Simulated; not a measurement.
Computed results, one entry a study.

## A ladder of settings on Sn(100)/C(100) interface (94 atoms)

The cell holds 94 atoms: 16 Sn and 78 C. Cell: a = 9.094 Å, b = 9.094 Å, c = 23.441 Å, α = 90.0°, β = 90.0°, γ = 90.0°. It derives from Sn and C. diamond-structure Sn(100), 2 repeat layers, 4 surface cells, strained -0.90 and -0.90 %; diamond-structure C(100), 3 layers, 13 cells, -0.00 and -0.00 %; outer planes 2.08 A apart, 12 A of vacuum above; not relaxed, displaced by a Gaussian of 0.02 A. Regions: Sn, 16 atoms (16 Sn); C, 78 atoms (78 C). Vacuum lies along c.

| Item | Value |
| --- | --- |
| method | Kohn-Sham DFT, PBE, PAW (set soft_2), plane waves (and 3 further levels or steps) |
| program | unnamed code |
| settings of one run | cutoff 420 eV, 2×2×1 k-mesh, Gaussian occupations, smearing width 0.05 eV, threads 4, repeats 1×1×1, PAW set soft 2 |
| cost | 7 runs, 23 min in all on 4 threads of Arm Neoverse V2, shared host (the runs of this entry) |
| notes | In doubt: Bader basins on short bonds can need a finer grid (in some of the runs), which bears on Bader charges. The program’s warnings: slots ram shed and xc potential rough in thin density. 13 levels are partly filled, by over 2 % (on the run’s k-points): no clear gap opens at this level. Levels of broken or missing bonds inside a gap of the host would look the same. The geometry was built by rule, was displaced at random and isn’t relaxed at this level: its force components are 1.2 eV/Å r.m.s. The host structure and its lattice constant were typed by rule, without a check against the phase diagram. Beside vacuum, support functions can miss their usual error bounds without a warning. |
| free energy per atom | -1232.5901 eV/atom |
| r.m.s. force component | 1.161 eV/Å |
| wall time of the 7 DFT runs | 23 min |

No finished run tests a higher cutoff or a denser k-mesh on its own, so convergence there is open, and in a cell without a clear gap sampling can be the largest error. Of the numerical variants, support functions medium (0.054 %) stays within 1 % of the reference; Γ point alone (10 %), cutoff 250 eV (17 %) and cutoff 200 eV (49 %) lie over 1 %. Among the changes of functional, dispersion, potentials or spin set against this reference, functional LDA moves the forces most, by 156 meV/Å r.m.s. (13 %).

[Hosts, paths, dates, database ids (printed as entryN), source tags and the programs' standing remarks are cut or masked in the printed files.]
